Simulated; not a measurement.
**The HfGe2N4 monolayer under a gate**

How does the HfGe2N4 monolayer take up charge from its gate?

Calculated with an electronic-structure code; plane-wave DFT, PBE-D3(BJ), built-in PAW, in the first sound run; inputs show where later runs differ.

## (1) The starting structure

The cell holds 7 atoms: 4 N, 2 Ge and 1 Hf. Cell: a = 3.020 Å, b = 3.020 Å, c = 46.447 Å, α = 90.0°, β = 90.0°, γ = 120.0°. Vacuum lies along c.

As a file:

```cif
data_structure
_symmetry_space_group_name_H-M 'P 1'
_symmetry_Int_Tables_number 1
_cell_length_a 3.0200
_cell_length_b 3.0200
_cell_length_c 46.4470
_cell_angle_alpha 90.000
_cell_angle_beta 90.000
_cell_angle_gamma 120.000
_cell_volume 366.86
loop_
_atom_site_label
_atom_site_type_symbol
_atom_site_fract_x
_atom_site_fract_y
_atom_site_fract_z
_atom_site_occupancy
N1 N 0.00000 0.00000 0.41660 1
Ge2 Ge 0.33333 0.66667 0.42926 1
N3 N 0.33333 0.66667 0.46887 1
Hf4 Hf 0.00000 0.00000 0.50000 1
N5 N 0.33333 0.66667 0.53113 1
Ge6 Ge 0.33333 0.66667 0.57074 1
N7 N 0.00000 0.00000 0.58340 1
```

## (2) Relaxation

The starting cell is a guess, so the in-plane lattice and the atoms are relaxed first, with the slab cut off from its images along the normal.

input.yaml reads:

```yaml
crystal:
  lattice:
    - [3.02, 0.0, 0.0]
    - [-1.51, 2.6153967194, 0.0]
    - [0.0, 0.0, 46.4469581177]
  atoms:
    - { symbol: "N", position: [0.0, 0.0, 0.4166042467] }
    - { symbol: Ge, position: [0.3333333333, 0.6666666667, 0.4292587703] }
    - { symbol: "N", position: [0.3333333333, 0.6666666667, 0.4688738511] }
    - { symbol: Hf, position: [0.0, 0.0, 0.5] }
    - { symbol: "N", position: [0.3333333333, 0.6666666667, 0.5311261489] }
    - { symbol: Ge, position: [0.3333333333, 0.6666666667, 0.5707412297] }
    - { symbol: "N", position: [0.0, 0.0, 0.5833957533] }
  periodic: [true, true, false]
kpoints:
  mp_grid: { grid: [12, 12, 1] }
hamiltonian:
  xc: pbe
  dispersion: d3bj
scf:
  occupations: { method: fermi_dirac, width: 0.05 }
  convergence: { dr2_threshold: 1.0e-09 }
relax:
  f_tol: 0.004
  max_steps: 90
  cell: {}
output:
  write_potential: true
  write_density: true
  volumetric_format: npy
```

Started as:

```
dft run input.yaml --threads 4 --pin off --max-ram 16384MiB --backend cpu --events-out ev --progress --plain --runs-dir out
```

Numbers of over 12 decimals in the logs are rounded to 6 here.

The log of the run:

```text
Warning: relax.cell: scf.convergence.dr2_threshold = 1e-9 eV is looser than the 2.22254309702e-10 eV advised for a relaxation that steers and ends on the stress (1e-10 eV for each atom of the cell: 7, times the square of relax.cell.stress_2d_tol = 0.05 N/m over 17.7 Å (the atoms' height at the walk's start and 5 Å past either face), 2.817e-2 GPa, over a crystal's default 0.05). What an SCF threshold leaves in a stress goes as its square root, and in the free energy as the threshold itself, and one threshold admits the most on a small cell: [figures from the program's tests cut] Set scf.convergence.dr2_threshold to 2.22254309702e-10 eV or tighter. [rest of the remark cut]
Engine: dft, aarch64-unknown-linux-gnu
Pseudopotentials: kind: paw
Pseudopotential: N, paw, valence charge 5, recommended cutoff 420 eV (normal), N.paw
Pseudopotential: Ge, paw, valence charge 14, recommended cutoff 420 eV (normal), Ge.paw
Pseudopotential: Hf, paw, valence charge 26, recommended cutoff 420 eV (normal), Hf.paw
Functional definition: PBE
  parameter kappa = 0.804
  parameter beta = 0.066725
  exchange = pbe_x(kappa = kappa, mu = beta*pi^2/3)
  correlation = pbe_c(beta = beta)
Crystal: 7 atoms, lattice volume = 366.861 Å³
Basis set: ecut = 420 eV, 7031 PW (Γ), exchange–correlation on 48×48×640 points (8 copies of the dense FFT grid, shifted against one another)
Bands: 45, of which v1, the nominal top of the filled ones, is band 37 counted from 1 (36 counted from 0)
Symmetry: 12 space group operations
Space group: P-6m2 (ITA 187), of the structure as read, at distance tolerance 7.2e-5 Å
k-points: 19 of 144 (time reversal used)
Non-local potential: N, projectors of the file, l = 0: 2, l = 1: 2, l = 2: 1
Non-local potential: Ge, projectors of the file, l = 0: 2, l = 1: 2, l = 2: 3, l = 3: 1
Non-local potential: Hf, projectors of the file, l = 0: 3, l = 1: 2, l = 2: 2, l = 3: 3
PAW form: soft (Blöchl's): semilocal exchange-correlation on the pseudo side does not see the compensation charge
PAW one-centre angular grid: N, 110 points (default); XC on 64 Gauss nodes
PAW one-centre angular grid: Ge, 590 points (default); XC on 64 Gauss nodes
PAW one-centre angular grid: Hf, 590 points (default); XC on 64 Gauss nodes
Initial density: superposition of atomic densities (neutral atoms: chi_scale 0, normalization atom), corrected by the library's trained network
Initial wavefunctions: pseudopotential atomic-orbital guess
Functional: x = pbe(κ = 0.804, μ = 0.219515), c = pbe(β = 0.066725)
SCF iter   1: F=—  HF=-25850.473994 eV  |F-HF|=—  |Δ(HF+E_count)|=         —  Δρ=4.07e-3  dr2=7.01e-2  ethr=1.77e-3  ⟨swp⟩=11.9  Hψ=5423  notcnv=0  defer=25
preconditioner: auto → Resta (q_TF=auto, 2.089 Å⁻¹)  ε∞=1.7  [insulator: Δε(μ)=0.842 eV  Ē_g=19.575 eV  σ=0.050 eV  W_gap=1.00  n_scr=30 (ndim 8)  ℏωp=16.5 eV  f_vac=0.765  D(μ)=0.00/eV (n_scr^D=0)  ε∞_Penn≈1.7  vacuum switching on, ρ_ref=2.8e-2 e/Å³]
SCF iter   2: F=—  HF=-25850.471582 eV  |F-HF|=—  |Δ(HF+E_count)|=   2.41e-3  Δρ=2.94e-3  dr2=3.61e-2  ethr=9.48e-5  ⟨swp⟩=4.2  Hψ=2369  notcnv=0  defer=46
SCF iter   3: F=—  HF=-25850.466181 eV  |F-HF|=—  |Δ(HF+E_count)|=   5.40e-3  Δρ=1.08e-3  dr2=3.82e-3  ethr=4.87e-5  ⟨swp⟩=3.0  Hψ=1566  notcnv=0  defer=46
SCF iter   4: F=—  HF=-25850.468112 eV  |F-HF|=—  |Δ(HF+E_count)|=   1.93e-3  Δρ=5.37e-4  dr2=4.02e-3  ethr=5.16e-6  ⟨swp⟩=3.4  Hψ=1991  notcnv=0  defer=46
SCF iter   5: F=—  HF=-25850.467600 eV  |F-HF|=—  |Δ(HF+E_count)|=   5.11e-4  Δρ=1.32e-4  dr2=3.01e-5  ethr=5.16e-6  ⟨swp⟩=3.0  Hψ=1260  notcnv=0  defer=46
SCF iter   6: F=—  HF=-25850.467663 eV  |F-HF|=—  |Δ(HF+E_count)|=   6.23e-5  Δρ=9.74e-5  dr2=1.63e-5  ethr=4.07e-8  ⟨swp⟩=4.2  Hψ=2343  notcnv=0  defer=46
SCF iter   7: F=—  HF=-25850.467668 eV  |F-HF|=—  |Δ(HF+E_count)|=   5.73e-6  Δρ=3.27e-5  dr2=2.51e-6  ethr=2.21e-8  ⟨swp⟩=2.8  Hψ=1733  notcnv=0  defer=46
SCF iter   8: F=—  HF=-25850.467735 eV  |F-HF|=—  |Δ(HF+E_count)|=   6.68e-5  Δρ=1.02e-5  dr2=2.82e-7  ethr=3.39e-9  ⟨swp⟩=3.7  Hψ=1898  notcnv=0  defer=46
SCF iter   9: F=—  HF=-25850.467735 eV  |F-HF|=—  |Δ(HF+E_count)|=   7.47e-8  Δρ=3.59e-6  dr2=3.07e-8  ethr=3.81e-10  ⟨swp⟩=3.0  Hψ=1819  notcnv=0  defer=46
SCF iter  10: F=—  HF=-25850.467735 eV  |F-HF|=—  |Δ(HF+E_count)|=   2.75e-8  Δρ=9.37e-7  dr2=2.47e-9  ethr=4.15e-11  ⟨swp⟩=3.7  Hψ=2142  notcnv=0  defer=46
SCF iter  11: F=-25850.467735 eV  HF=-25850.467735 eV  |F-HF|=5.57e-10  |Δ(HF+E_count)|=   5.87e-9  Δρ=4.56e-7  dr2=9.77e-10  ethr=1.35e-12  ⟨swp⟩=13.4  Hψ=7727  notcnv=0
SCF 1 converged in 11 iterations: F = -25850.467735 eV  dr2 = 9.77e-10
  greatest PAW one-centre occupation: 0.999 electrons in one spin orbital (limit 2), on the Ge atom at site 1 (counted from 0), in its partial waves of l = 2
relax step   1: F+E_penalty+E_count = -25850.46773513 eV  Δ(F+E_penalty+E_count) = +0.000e0 eV  max|allowed force component| = 4.086e0 eV/Å  Δτ_max = 0.0000 Å  P = +17.310 N/m  Ω = 366.861 Å³  fix = [c, alpha, beta]  reactions: c +0.000 N/m  (11 SCF iters, accepted)
Crystal: 7 atoms, lattice volume = 378.939 Å³
Basis set: ecut = 420 eV, 7367 PW (Γ), exchange–correlation on 48×48×640 points (8 copies of the dense FFT grid, shifted against one another)
Initial density: handed on by an earlier stage of this run
Initial wavefunctions: those handed on with the density
iter 1 solved again at ethr=1.60e-3 eV; its pass at ethr=3.10e-3 eV (dr2=1.18e0 eV) is discarded
SCF iter   1: F=—  HF=-25851.868867 eV  |F-HF|=—  |Δ(HF+E_count)|=         —  Δρ=1.69e-2  dr2=1.19e0  ethr=1.60e-3  ⟨swp⟩=2.9  Hψ=6208  notcnv=0
preconditioner: auto → Resta (q_TF=auto, 2.078 Å⁻¹)  ε∞=1.7  [insulator: Δε(μ)=1.528 eV  Ē_g=19.654 eV  σ=0.050 eV  W_gap=1.00  n_scr=30 (ndim 8)  ℏωp=16.2 eV  f_vac=0.776  D(μ)=0.00/eV (n_scr^D=0)  ε∞_Penn≈1.7  vacuum switching on, ρ_ref=2.8e-2 e/Å³]
SCF iter   2: F=—  HF=-25851.653749 eV  |F-HF|=—  |Δ(HF+E_count)|=   2.15e-1  Δρ=7.61e-3  dr2=3.89e-1  ethr=1.60e-3  ⟨swp⟩=5.4  Hψ=2571  notcnv=0  defer=38
SCF iter   3: F=—  HF=-25851.592726 eV  |F-HF|=—  |Δ(HF+E_count)|=   6.10e-2  Δρ=5.39e-3  dr2=9.07e-2  ethr=5.26e-4  ⟨swp⟩=6.0  Hψ=1963  notcnv=0  defer=49
SCF iter   4: F=—  HF=-25851.585752 eV  |F-HF|=—  |Δ(HF+E_count)|=   6.97e-3  Δρ=2.61e-3  dr2=2.28e-2  ethr=1.23e-4  ⟨swp⟩=3.8  Hψ=1746  notcnv=0  defer=46
SCF iter   5: F=—  HF=-25851.582076 eV  |F-HF|=—  |Δ(HF+E_count)|=   3.68e-3  Δρ=9.22e-4  dr2=1.75e-3  ethr=3.08e-5  ⟨swp⟩=3.2  Hψ=1714  notcnv=0  defer=47
SCF iter   6: F=—  HF=-25851.582203 eV  |F-HF|=—  |Δ(HF+E_count)|=   1.27e-4  Δρ=2.58e-4  dr2=1.26e-4  ethr=2.37e-6  ⟨swp⟩=3.4  Hψ=1764  notcnv=0  defer=47
[...]
relax step   7: F+E_penalty+E_count = -25851.71747928 eV  Δ(F+E_penalty+E_count) = -2.790e-2 eV  max|allowed force component| = 2.591e-3 eV/Å  Δτ_max = 0.0000 Å  P = +0.583 N/m  Ω = 393.751 Å³  fix = [c, alpha, beta]  reactions: c +0.000 N/m  stress off target by 5.83e-1 N/m on what of the cell is left free  SCF on the basis re-selected at this cell (its energy is not comparable with the rows above)  (10 SCF iters)
[...]
relax step   8: F+E_penalty+E_count = -25851.71727228 eV  Δ(F+E_penalty+E_count) = +2.070e-4 eV  max|allowed force component| = 2.584e-3 eV/Å  Δτ_max = 0.0019 Å  P = +0.051 N/m  Ω = 394.571 Å³  energy of the carried Pulay correction = -5.517e-4 eV  fix = [c, alpha, beta]  reactions: c +0.000 N/m  (8 SCF iters, accepted)
[...]
relax step   9: F+E_penalty+E_count = -25851.71722571 eV  Δ(F+E_penalty+E_count) = +4.657e-5 eV  max|allowed force component| = 1.115e-5 eV/Å  Δτ_max = 0.0001 Å  P = +0.000 N/m  Ω = 394.644 Å³  energy of the carried Pulay correction = -6.008e-4 eV  fix = [c, alpha, beta]  reactions: c +0.000 N/m  (5 SCF iters, accepted)
iter 1 solved again at ethr=9.99e-8 eV; its pass at ethr=3.10e-3 eV (dr2=7.39e-5 eV) is discarded
SCF iter   1: F=—  HF=-25851.714210 eV  |F-HF|=—  |Δ(HF+E_count)|=         —  Δρ=9.85e-5  dr2=8.28e-7  ethr=9.99e-8  ⟨swp⟩=6.9  Hψ=9721  notcnv=0
preconditioner: auto → Resta (q_TF=auto, 2.064 Å⁻¹)  ε∞=1.7  [insulator: Δε(μ)=1.643 eV  Ē_g=19.449 eV  σ=0.050 eV  W_gap=1.00  n_scr=30 (ndim 8)  ℏωp=15.9 eV  f_vac=0.774  D(μ)=0.00/eV (n_scr^D=0)  ε∞_Penn≈1.7  vacuum switching on, ρ_ref=2.7e-2 e/Å³]
SCF iter   2: F=—  HF=-25851.716400 eV  |F-HF|=—  |Δ(HF+E_count)|=   2.19e-3  Δρ=4.93e-5  dr2=2.29e-7  ethr=1.12e-9  ⟨swp⟩=4.1  Hψ=2245  notcnv=0
SCF iter   3: F=—  HF=-25851.717759 eV  |F-HF|=—  |Δ(HF+E_count)|=   1.36e-3  Δρ=8.13e-6  dr2=1.57e-7  ethr=3.09e-10  ⟨swp⟩=4.8  Hψ=2495  notcnv=0
SCF iter   4: F=—  HF=-25851.717837 eV  |F-HF|=—  |Δ(HF+E_count)|=   7.79e-5  Δρ=6.75e-7  dr2=4.84e-9  ethr=2.12e-10  ⟨swp⟩=3.4  Hψ=1729  notcnv=0
iter 5 met the thresholds in force, and the SCF goes on: an eigenvalue changes by 2.23 meV, over its tolerance of 1.27 meV (output.eigenvalues, Limitations)
SCF iter   5: F=-25851.717839 eV  HF=-25851.717839 eV  |F-HF|=2.88e-7  |Δ(HF+E_count)|=   1.48e-6  Δρ=2.69e-7  dr2=9.51e-10  ethr=1.35e-12  ⟨swp⟩=22.9  Hψ=8568  notcnv=0
iter 6 met the thresholds in force, and the SCF goes on: an eigenvalue changes by 1.81 meV, over its tolerance of 1.05 meV (output.eigenvalues, Limitations)
SCF iter   6: F=-25851.717839 eV  HF=-25851.717839 eV  |F-HF|=1.33e-7  |Δ(HF+E_count)|=   1.57e-7  Δρ=1.61e-7  dr2=2.44e-10  ethr=1.29e-12  ⟨swp⟩=10.6  Hψ=6235  notcnv=0
Mixer restart at iter 6: flushing history
SCF iter   7: F=-25851.717839 eV  HF=-25851.717839 eV  |F-HF|=2.74e-9  |Δ(HF+E_count)|=   1.33e-7  Δρ=5.53e-7  dr2=3.61e-9  ethr=1.00e-12  ⟨swp⟩=3.4  Hψ=1817  notcnv=0  κ⁻¹=1.0e0(r=1)
SCF iter   8: F=-25851.717839 eV  HF=-25851.717839 eV  |F-HF|=2.76e-10  |Δ(HF+E_count)|=  5.97e-10  Δρ=8.06e-8  dr2=6.52e-11  ethr=1.00e-12  ⟨swp⟩=11.5  Hψ=7076  notcnv=0
SCF 10 converged in 8 iterations: F = -25851.717839 eV  dr2 = 6.52e-11
relax step  10: F+E_penalty+E_count = -25851.71783917 eV  Δ(F+E_penalty+E_count) = -6.135e-4 eV  max|allowed force component| = 8.377e-5 eV/Å  Δτ_max = 0.0000 Å  P = +0.004 N/m  Ω = 394.644 Å³  fix = [c, alpha, beta]  reactions: c +0.000 N/m  stress off target by 4.28e-3 N/m on what of the cell is left free  SCF on the basis re-selected at this cell (its energy is not comparable with the rows above)  (8 SCF iters)
basis re-selected at this cell: Δ(F+E_penalty+E_count) = -6.135e-4 eV, ΔP = +0.004 N/m vs the last step (what re-selecting the basis moved, of the pressure what is left beyond the Pulay correction that the steps carried, after the strain that the cell walked since its last selection, with what the two solves' SCF thresholds leave and, on support functions, any second-order correction that the steps lacked; it is no m [...]
WARN: The output density's exchange-correlation potential varies sharply where the density is thin. Do not read a vacuum level from v_tot or v_xc, or from such a field of the output density. On a cell that repeats whose density bears no net charge and no dipole along the vacuum's axis use v_es (v_loc + v_h of the components); under efield.dipole_correction with no amplitude use v_es + v_field, which holds any externa [...]
SCF converged after 8 iterations
an eigenvalue changed by more than its tolerance at an iteration that met the thresholds in force, so the SCF went on 2 times, its first undamped step at iteration 6: the last check found none over its tolerance
Free energy (F): -25851.717839 eV
Harris-Foulkes:  -25851.717839 eV  (|F-HF|=2.76e-10)
Internal energy: -25851.717839 eV  (E = F + TS)
E sigma→0 (E₀):  -25851.717839 eV
Fermi energy:    -5.921029 eV
--- Per-component energies (eV) ---
  E_band       = -1618.197376
  E_kinetic    = 1170.140291
  E_local      = -526095.727766  (includes V_loc(G=0)·N_el)
  E_nonlocal   = -214.243041
  E_hartree    = 261758.694735
  E_xc         = -691.192455
  E_vxc        = -700.897207  (∫ρ·V_xc dr)
  E_paw        = -11485.604197  (= ΣΔE_a)
  E_vpaw       = 705.142689  (= ΣTr[D̂ρ^β])
  E_aug_tail   = 0.000891  (compensation charges beyond the density's cutoff)
  E_ewald      = 249707.732201
  E_disp       = -1.518499  (pairwise vdW)
  E_smearing   = -0.000000  (= −TS)
  E_closure    = -0.000000  (closes the sum)
  Σ components = -25851.717839   (vs F -25851.717839, Δ=0.00e0)
--- Forces (eV/Å), atoms counted from 1 ---
  atom   1  N      0.00000000    -0.00000000    -0.00006563
  atom   2  Ge    -0.00000000     0.00000000     0.00004873
  atom   3  N      0.00000000    -0.00000000     0.00008377
  atom   4  Hf     0.00000000    -0.00000000     0.00000000
  atom   5  N      0.00000000    -0.00000000    -0.00008377
  atom   6  Ge    -0.00000000     0.00000000    -0.00004873
  atom   7  N      0.00000000    -0.00000000     0.00006563
  max |Σ_I F_I| component: 1.41e-15 eV/Å
--- 2D stress c σ (N/m, compression-positive) ---
        0.004276       0.000000       0.000000
        0.000000       0.004276       0.000000
        0.000000       0.000000       0.000000
  P = ½ c Tr σ = 0.0043 N/m
--- Band table (eV; the first three rows and the last of 19) ---
  k-point 0: bands = [... 33 lower, -8.3678, -7.3534, -7.3534, -7.0794, -5.1443, -4.0864, -2.4247, -1.5075, ... 4 higher]
  k-point 1: bands = [... 33 lower, -8.3969, -7.5170, -7.4581, -6.8986, -4.6450, -3.7225, -2.8240, -1.1120, ... 4 higher]
  k-point 2: bands = [... 33 lower, -8.2319, -7.7720, -7.7294, -6.9019, -4.0951, -3.2722, -3.0537, -0.7111, ... 4 higher]
  k-point 18: bands = [... 33 lower, -8.9766, -8.8271, -7.4767, -6.7875, -4.2254, -1.7682, -0.6969, -0.6833, ... 4 higher]
  the weakly bound empty levels are not read free of the cell's end (no_gap_told)
--- Relaxed structure (8 steps of the walk, 8 accepted, 2 SCFs on fresh bases) ---
  F+E_penalty+E_count = -25851.71783917 eV   max|allowed force component| = 8.377e-5 eV/Å   (the final SCF, on the basis selected at the relaxed cell)
  cell:  # Å, volume = 394.6436 Å³
    - [3.132266, 0, 0.0]
    - [-1.566133, 2.712622, 0.0]
    - [0.0, 0.0, 46.4469581177]
  atoms:
    - { symbol: N, position: [1.0573552618554993e-17, -5.135725556199064e-17, 0.421052] }
    - { symbol: Ge, position: [0.333333, 0.666667, 0.433504] }
    - { symbol: N, position: [0.333333, 0.666667, 0.473754] }
    - { symbol: Hf, position: [1.0573552618555e-17, -5.135725556199064e-17, 0.5] }
    - { symbol: N, position: [0.333333, 0.666667, 0.526246] }
    - { symbol: Ge, position: [0.333333, 0.666667, 0.566496] }
    - { symbol: N, position: [1.0573552618554993e-17, -5.135725556199064e-17, 0.578948] }
```

Wall time 1.8 min (4 threads of Arm Neoverse V1, shared host); peak memory 0.9 GiB; 7.2 min of CPU time.

The steps of the relaxation:

```csv
step,energy less that of the first step (eV),largest force component (eV/Å),volume (Å³)
1,0.0000,4.0862,366.86
2,-1.1146,0.3414,378.94
3,-1.2177,0.2318,391.67
4,-1.2211,0.1130,393.50
5,-1.2218,0.0086,393.77
6,-1.2218,0.0004,393.75
7*,-1.2497,0.0026,393.75
8,-1.2495,0.0026,394.57
9,-1.2495,0.0000,394.64
10*,-1.2501,0.0001,394.64
```

Relaxation steps marked * repeat the geometry before them on a plane-wave basis chosen anew for their cell, so energy and pressure can jump there.

The run keeps the 12 symmetry operations that it works with, so distortions that break them were not tested.

```csv
cell as run,before,after,change
a (Å),3.020,3.132,+3.7 %
b (Å),3.020,3.132,+3.7 %
```

The atoms that moved most (Å, along periodic axes as changes of fractional coordinates times the final cell, across vacuum about the mean position):

```csv
atom,dx,dy,dz,length
N3,0.000,0.000,0.227,0.227
N5,0.000,0.000,-0.227,0.227
N1,0.000,0.000,0.207,0.207
N7,0.000,0.000,-0.207,0.207
Ge2,0.000,0.000,0.197,0.197
Ge6,0.000,0.000,-0.197,0.197
```

Final coordinates:

```xyz
7
Lattice="3.1323 0.0000 0.0000 -1.5661 2.7126 0.0000 0.0000 0.0000 46.4470" Properties=species:S:1:pos:R:3
N     0.0000    0.0000   19.5566
Ge    0.0000    1.8084   20.1349
N     0.0000    1.8084   22.0044
Hf    0.0000    0.0000   23.2235
N     0.0000    1.8084   24.4425
Ge    0.0000    1.8084   26.3120
N     0.0000    0.0000   26.8904
```

The lattice constant a goes from 3.020 to 3.132 Å.

(Part 1 of 3 ends here.)

[Logs are printed without paths, hosts, clocks, repeated set-up lines and the standing remarks that a program may print on its own settings, such as how far it seeks lower states.]

[Hosts, paths, dates, database ids (printed as entryN), source tags and the programs' standing remarks are cut or masked in the printed files.]

[Maps of the electrostatic potential energy from the program leave out the sawtooth potential of an applied field or a dipole correction, so their vacuum need not be flat; planar profiles and work functions include it.]
